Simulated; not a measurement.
## G0W0 on several functionals: Sb2Se3 (Antimonselite)

One-shot GW is not self-consistent; how far does the start matter for Sb2Se3 (Antimonselite)?

Method: G0W0 on several functionals, plane waves, PAW.

### Step 1. Set-up

It takes space group Pnma (No. 62, orthorhombic). The conventional cell has a = 11.770 Å, b = 3.962 Å, c = 11.620 Å, α = 90.00°, β = 90.00°, γ = 90.00°. Nearest to Sb lie 6 Se at 2.66 to 3.26 Å. Sb has 5 Se at 2.58 to 2.98 Å nearest. Se has 5 Sb at 2.58 to 3.22 Å nearest. Nearest to Se lie 3 Sb at 2.66 to 3.26 Å. Se has 3 Sb at 2.66 to 2.78 Å nearest. Farther neighbours and most contacts between anions are not listed.

The cell and positions come from the Crystallography Open Database and are kept as given unless a step says otherwise. Spin-orbit coupling is left out unless a step names it.

### Step 2. G0W0 on LDA

Now the one-shot GW correction: screening in the RPA, then the self-energy of the levels asked for. This step takes hard PAW files.

This step: G0W0 on LDA, plane waves, PAW.

File input.yaml:

```yaml
crystal:
  lattice:
    - [11.77, 0.0, 0.0]
    - [0.0, 3.962, 0.0]
    - [0.0, 0.0, 11.62]
  atoms:
    - { symbol: Sb, position: [0.0305, 0.25, 0.328] }
    - { symbol: Sb, position: [0.9695, 0.75, 0.672] }
    - { symbol: Sb, position: [0.4695, 0.75, 0.828] }
    - { symbol: Sb, position: [0.5305, 0.25, 0.172] }
    - { symbol: Sb, position: [0.1478, 0.75, 0.0397] }
    - { symbol: Sb, position: [0.8522, 0.25, 0.9603] }
    - { symbol: Sb, position: [0.3522, 0.25, 0.5397] }
    - { symbol: Sb, position: [0.6478, 0.75, 0.4603] }
    - { symbol: Se, position: [0.0534, 0.25, 0.8732] }
    - { symbol: Se, position: [0.9466, 0.75, 0.1268] }
    - { symbol: Se, position: [0.4466, 0.75, 0.3732] }
    - { symbol: Se, position: [0.5534, 0.25, 0.6268] }
    - { symbol: Se, position: [0.1302, 0.75, 0.4434] }
    - { symbol: Se, position: [0.8698, 0.25, 0.5566] }
    - { symbol: Se, position: [0.3698, 0.25, 0.9434] }
    - { symbol: Se, position: [0.6302, 0.75, 0.0566] }
    - { symbol: Se, position: [0.2132, 0.25, 0.1935] }
    - { symbol: Se, position: [0.7868, 0.75, 0.8065] }
    - { symbol: Se, position: [0.2868, 0.75, 0.6935] }
    - { symbol: Se, position: [0.7132, 0.25, 0.3065] }
kpoints:
  mp_grid: { grid: [2, 4, 2] }
hamiltonian:
  xc: lda
  pseudopotentials: { kind: paw, source: dft }
scf:
  occupations: { method: fixed }
gw:
  n_empty_bands: 1419
  ecut_chi: 110.0
  qp_bands: [v4, c4]
  qp_kpoints: band_edges
  screening: { model: contour_deformation }
```

Started as:

```
dft run input.yaml --threads 32 --pin off --max-ram 129024MiB --backend cuda --events-out ev --progress --plain --runs-dir out --devices 1 --max-vram 157GiB  # rebuilt from the run's record
```

Numbers of over 12 decimals in the logs are rounded to 6 here.

What it wrote:

```text
GPUs: using 1 of 1 available (devices: 1).
Engine: dft, aarch64-unknown-linux-gnu
Pseudopotentials: kind: paw
Pseudopotential: Sb, paw, valence charge 21, recommended cutoff 460 eV (normal), Sb.paw
Pseudopotential: Se, paw, valence charge 16, recommended cutoff 580 eV (normal), Se.paw
Functional definition: SPW92
  exchange = slater_x
  correlation = pw_c
[...]
Crystal: 20 atoms, lattice volume = 541.872 Å³
Basis set: ecut = 580 eV, 17189 PW (Γ)
Bands: 216, of which v1, the nominal top of the filled ones, is band 180 counted from 1 (179 counted from 0)
Symmetry: 8 space group operations
Space group: Pnma (ITA 62), of the structure as read, at distance tolerance 8.2e-5 Å
k-points: 12 of 16
Non-local potential: Sb, projectors of the file, l = 0: 2, l = 1: 4, l = 2: 3, l = 3: 2
Non-local potential: Se, projectors of the file, l = 0: 2, l = 1: 2, l = 2: 3, l = 3: 1
PAW form: soft (Blöchl's): semilocal exchange-correlation on the pseudo side does not see the compensation charge
PAW frozen core: Sb, regenerated for the run's functional, and the local potential with it (the file was generated under x = pbe(κ = 0.804, μ = 0.219515), c = pbe(β = 0.066725))
PAW frozen core: Se, regenerated for the run's functional, and the local potential with it (the file was generated under x = pbe(κ = 0.804, μ = 0.219515), c = pbe(β = 0.066725))
PAW one-centre angular grid: Sb, 590 points (default); XC on 64 Gauss nodes
PAW one-centre angular grid: Se, 590 points (default); XC on 64 Gauss nodes
Initial density: superposition of atomic densities (chi_scale 0.1, normalization cell, long waves kept (reshape's long-wave potential 0.04 eV rms))
Initial wavefunctions: pseudopotential atomic-orbital guess
[...]
Functional: x = slater, c = lda
SCF iter   1: F=—  HF=-137484.865022 eV  |F-HF|=—  |Δ(HF+E_count)|=         —  Δρ=3.05e-2  dr2=8.37e0  ethr=3.10e-3  ⟨swp⟩=4.6  Hψ=8034  notcnv=0  defer=396
preconditioner: auto → Resta (q_TF=auto, 2.549 Å⁻¹)  ε∞=4.0  [insulator: Δε(μ)=0.795 eV  Ē_g=9.669 eV  n_scr=158 (ndim 8)  ℏωp=16.9 eV  f_vac=0.049  ε∞_Penn≈4.0]
SCF iter   2: F=—  HF=-137482.602465 eV  |F-HF|=—  |Δ(HF+E_count)|=    2.26e0  Δρ=1.40e-2  dr2=9.35e-1  ethr=2.32e-3  ⟨swp⟩=2.9  Hψ=3984  notcnv=0  defer=387
SCF iter   3: F=—  HF=-137482.233277 eV  |F-HF|=—  |Δ(HF+E_count)|=   3.69e-1  Δρ=6.18e-3  dr2=1.88e-1  ethr=2.60e-4  ⟨swp⟩=2.2  Hψ=2678  notcnv=0  defer=404
SCF iter   4: F=—  HF=-137482.166556 eV  |F-HF|=—  |Δ(HF+E_count)|=   6.67e-2  Δρ=1.09e-3  dr2=1.35e-2  ethr=5.21e-5  ⟨swp⟩=2.4  Hψ=4142  notcnv=0  defer=404
SCF iter   5: F=—  HF=-137482.163654 eV  |F-HF|=—  |Δ(HF+E_count)|=   2.90e-3  Δρ=4.79e-4  dr2=1.78e-3  ethr=3.74e-6  ⟨swp⟩=2.0  Hψ=4133  notcnv=0  defer=404
SCF iter   6: F=—  HF=-137482.163827 eV  |F-HF|=—  |Δ(HF+E_count)|=   1.73e-4  Δρ=1.77e-4  dr2=3.19e-4  ethr=4.95e-7  ⟨swp⟩=2.0  Hψ=3769  notcnv=0  defer=403
[...]
SCF iter   8: F=—  HF=-137482.163855 eV  |F-HF|=—  |Δ(HF+E_count)|=   1.04e-5  Δρ=2.13e-5  dr2=3.14e-6  ethr=8.95e-9  ⟨swp⟩=2.0  Hψ=4464  notcnv=0  defer=359
SCF iter   9: F=—  HF=-137482.163857 eV  |F-HF|=—  |Δ(HF+E_count)|=   1.97e-6  Δρ=6.40e-6  dr2=4.92e-7  ethr=8.73e-10  ⟨swp⟩=2.0  Hψ=4105  notcnv=0  defer=359
SCF iter  10: F=-137482.163857 eV  HF=-137482.163857 eV  |F-HF|=7.14e-8  |Δ(HF+E_count)|=   4.88e-8  Δρ=2.96e-6  dr2=8.49e-8  ethr=2.78e-11  ⟨swp⟩=11.4  Hψ=12962  notcnv=0
SCF 1 converged in 10 iterations: F = -137482.163857 eV  dr2 = 8.49e-8
  greatest PAW one-centre occupation: 1.000 electrons in one spin orbital (limit 2), on the Sb atom at site 7 (counted from 0), in its partial waves of l = 1
[...]
NSCF: frozen V_eff on 12 k-points
the band table was solved once the SCF had ended and its energy, with any forces and stress, was formed, with the checks that follow a solve (10450 applications of the Hamiltonian). They found nothing against the state; the energy, forces and stress were not computed again (output.eigenvalues in the input reference)
[...]
NSCF: frozen V_eff on 12 k-points
G₀W₀ screening: q 1/12
[... further progress lines ...]
SCF converged after 10 iterations
Free energy (F): -137482.163857 eV
Harris-Foulkes:  -137482.163857 eV  (|F-HF|=7.14e-8)
[...]
4   184     11.0931    -9.6746    -3.5951   -13.6080  0.7602    11.4338    11.4315  root
     5   177      8.5712   -16.7608     1.5488   -15.0248  0.7286     8.3831     8.3840  root
     5   178      8.5712   -16.7608     1.5488   -15.0248  0.7286     8.3831     8.3840  root
     5   179      8.7706   -16.6707     1.3728   -15.1343  0.7325     8.6062     8.6068  root
     5   180      8.7706   -16.6707     1.3728   -15.1343  0.7325     8.6062     8.6068  root
     5   181     10.7025   -10.0255    -3.3877   -13.7330  0.7613    11.0239    11.0222  root
     5   182     10.7025   -10.0255    -3.3877   -13.7330  0.7613    11.0239    11.0222  root
     5   183     11.0589    -9.4913    -3.5448   -13.3314  0.7585    11.3560    11.3542  root
     5   184     11.0589    -9.4913    -3.5448   -13.3314  0.7585    11.3560    11.3542  root
     6   177      9.0492   -15.9237     0.5334   -15.3586  0.7443     9.0176     9.0176  root
     6   178      9.0492   -15.9237     0.5334   -15.3586  0.7443     9.0176     9.0176  root
     6   179      9.2731   -16.2264     0.8861   -15.2395  0.7403     9.1721     9.1723  root
     6   180      9.2731   -16.2264     0.8861   -15.2395  0.7403     9.1721     9.1723  root
     6   181     10.3735   -10.4460    -3.3133   -14.1043  0.7628    10.7206    10.7185  root
     6   182     10.3735   -10.4460    -3.3133   -14.1043  0.7628    10.7206    10.7185  root
     6   183     10.6186   -10.2913    -3.3207   -13.9236  0.7617    10.9320    10.9301  root
     6   184     10.6186   -10.2913    -3.3207   -13.9236  0.7617    10.9320    10.9301  root
     7   177      8.8647   -16.2595     0.9638   -15.1960  0.7398     8.7647     8.7649  root
     7   178      8.8647   -16.2595     0.9638   -15.1960  0.7398     8.7647     8.7649  root
     7   179      9.0755   -16.6061     1.3760   -15.0705  0.7312     8.9153     8.9159  root
     7   180      9.0755   -16.6061     1.3760   -15.0705  0.7312     8.9153     8.9159  root
     7   181     10.2264   -10.2038    -3.2686   -13.7859  0.7629    10.5414    10.5398  root
     7   182     10.2264   -10.2038    -3.2686   -13.7859  0.7629    10.5414    10.5398  root
     7   183     11.0308   -10.0845    -3.5619   -13.9840  0.7566    11.3706    11.3683  root
[...]
11   177      8.4879   -16.3801     1.4694   -14.7391  0.7278     8.3155     8.3163  root
    11   178      8.4879   -16.3801     1.4694   -14.7391  0.7278     8.3155     8.3163  root
    11   179      8.4879   -16.3801     1.4694   -14.7391  0.7278     8.3155     8.3163  root
    11   180      8.4879   -16.3801     1.4694   -14.7391  0.7278     8.3155     8.3163  root
    11   181     10.9472    -9.5506    -3.5248   -13.3758  0.7612    11.2493    11.2476  root
    11   182     10.9472    -9.5506    -3.5248   -13.3758  0.7612    11.2493    11.2476  root
    11   183     10.9472    -9.5506    -3.5248   -13.3758  0.7612    11.2493    11.2476  root
    11   184     10.9472    -9.5506    -3.5248   -13.3758  0.7612    11.2493    11.2476  root
```

Elapsed: 2.1 min, on 1 × NVIDIA GB200 with 32 threads of Arm Neoverse V2, shared host; peak memory 12 GiB; 6.5 min of CPU time.

Reading the cycles: dr2 is the Hartree energy of the density residual (eV), the measure of convergence; HF is the Harris–Foulkes estimate of the energy, which meets the free energy F at convergence.

Numbers from this step:

* bands summed: 1599
* RPA ε∞ on this mesh (eigenvalues): 12.65, 19.09, 19.79
* plane waves in the screening matrix: 1449
* q-points in the mesh: 16
* G0W0 gap on the mesh: 1.347 eV
* k of the valence top: -0.5, 0, 0
* k of the conduction bottom: 0, 0, -0.5
* starting gap on the mesh: 0.9502 eV
* Z at the valence top: 0.7403
* Z at the conduction bottom: 0.7631
* least direct G0W0 gap on the computed points: 1.413 eV

The gap on the mesh goes from 0.95 eV to 1.35 eV, a correction of +0.40 eV. Between the two edge states, bare exchange in place of the xc potential would open the gap by 4.51 eV, and correlation takes back 4.11 eV.

### Step 3. G0W0 on PBE

The same correction from a different start measures what one shot leaves open.

This step: G0W0 on PBE, plane waves, PAW.

Changes to input.yaml since step 2:

```diff
@@ -29,3 +29,3 @@
 hamiltonian:
-  xc: lda
+  xc: pbe
   pseudopotentials: { kind: paw, source: dft }
```

What it wrote:

```text
GPUs: using 1 of 1 available (devices: 1).
[...]
Crystal: 20 atoms, lattice volume = 541.872 Å³
Basis set: ecut = 580 eV, 17189 PW (Γ)
Bands: 216, of which v1, the nominal top of the filled ones, is band 180 counted from 1 (179 counted from 0)
Symmetry: 8 space group operations
[...]
k-points: 12 of 16
[...]
SCF iter   1: F=—  HF=-139705.139032 eV  |F-HF|=—  |Δ(HF+E_count)|=         —  Δρ=3.24e-2  dr2=8.15e0  ethr=3.10e-3  ⟨swp⟩=4.6  Hψ=8068  notcnv=0  defer=396
[...]
SCF iter   6: F=—  HF=-139702.709617 eV  |F-HF|=—  |Δ(HF+E_count)|=   2.14e-3  Δρ=2.00e-4  dr2=4.42e-4  ethr=6.69e-7  ⟨swp⟩=2.0  Hψ=3797  notcnv=0  defer=404
[...]
SCF iter   9: F=—  HF=-139702.710174 eV  |F-HF|=—  |Δ(HF+E_count)|=   2.15e-5  Δρ=8.26e-6  dr2=7.22e-7  ethr=1.91e-9  ⟨swp⟩=2.0  Hψ=4105  notcnv=0  defer=364
[...]
SCF iter  11: F=-139702.710175 eV  HF=-139702.710175 eV  |F-HF|=1.98e-8  |Δ(HF+E_count)|=   3.19e-8  Δρ=1.76e-6  dr2=1.81e-8  ethr=2.78e-11  ⟨swp⟩=3.8  Hψ=6421  notcnv=0
SCF 1 converged in 11 iterations: F = -139702.710175 eV  dr2 = 1.81e-8
[...]
NSCF: frozen V_eff on 12 k-points
[...]
G₀W₀ screening: q 1/12
[... further progress lines ...]
SCF converged after 11 iterations
Free energy (F): -139702.710175 eV
[...]
Internal energy: -139702.710175 eV  (E = F + TS)
E sigma→0 (E₀):  -139702.710175 eV
Fermi energy:    9.602638 eV
[...]
4   184     11.4914    -9.5903    -3.5251   -13.1710  0.7621    11.5471    11.5470  root
     5   177      8.8770   -16.7658     1.6484   -14.7105  0.7314     8.4657     8.4702  root
     5   178      8.8770   -16.7658     1.6484   -14.7105  0.7314     8.4657     8.4702  root
     5   179      9.0855   -16.6563     1.4530   -14.8147  0.7357     8.6933     8.6970  root
     5   180      9.0855   -16.6563     1.4530   -14.8147  0.7357     8.6933     8.6970  root
     5   181     11.1027    -9.9164    -3.3334   -13.2890  0.7635    11.1418    11.1418  root
     5   182     11.1027    -9.9164    -3.3334   -13.2890  0.7635    11.1418    11.1418  root
     5   183     11.4519    -9.4127    -3.4746   -12.9068  0.7608    11.4714    11.4714  root
[...]
11   181     11.3533    -9.4889    -3.4618   -12.9672  0.7631    11.3698    11.3698  root
    11   182     11.3533    -9.4889    -3.4618   -12.9672  0.7631    11.3698    11.3698  root
    11   183     11.3533    -9.4889    -3.4618   -12.9672  0.7631    11.3698    11.3698  root
    11   184     11.3533    -9.4889    -3.4618   -12.9672  0.7631    11.3698    11.3698  root
```

The job ended after 2.1 min (1 × NVIDIA GB200 with 32 threads; peak memory 12 GiB).

Numbers from this step:

```
bands summed                                 : 1599
RPA ε∞ on this mesh (eigenvalues)            : 11.72, 17.69, 18.46
plane waves in the screening matrix          : 1449
q-points in the mesh                         : 16
G0W0 gap on the mesh                         : 1.374 eV
k of the valence top                         : 0, 0, 0
k of the conduction bottom                   : 0, 0, -0.5
starting gap on the mesh                     : 1.029 eV
Z at the valence top                         : 0.7477
Z at the conduction bottom                   : 0.7654
least direct G0W0 gap on the computed points : 1.434 eV
```

Against the run with 2×4×2 mesh, 1419 empty bands, screening to 110 eV, hard PAW files on LDA, the gap moves by +0.03 eV, while the start moved by +0.08 eV.

[end of part 1 of 2]

[Paths, hosts, dates, memory and timing lines, banners, echoed tables and standing remarks are left out of the program output.]

[Logs are printed without paths, hosts, clocks, repeated set-up lines and the standing remarks that a program may print on its own settings, such as how far it seeks lower states.]

[Runs of the session that timed out or met a known fault of the program may be left out.]

[Cells called generated may have been cut or substituted from an entry of the Crystallography Open Database or the Materials Project.]

[Hosts, paths, dates, database ids (printed as entryN), source tags and the programs' standing remarks are cut or masked in the printed files.]
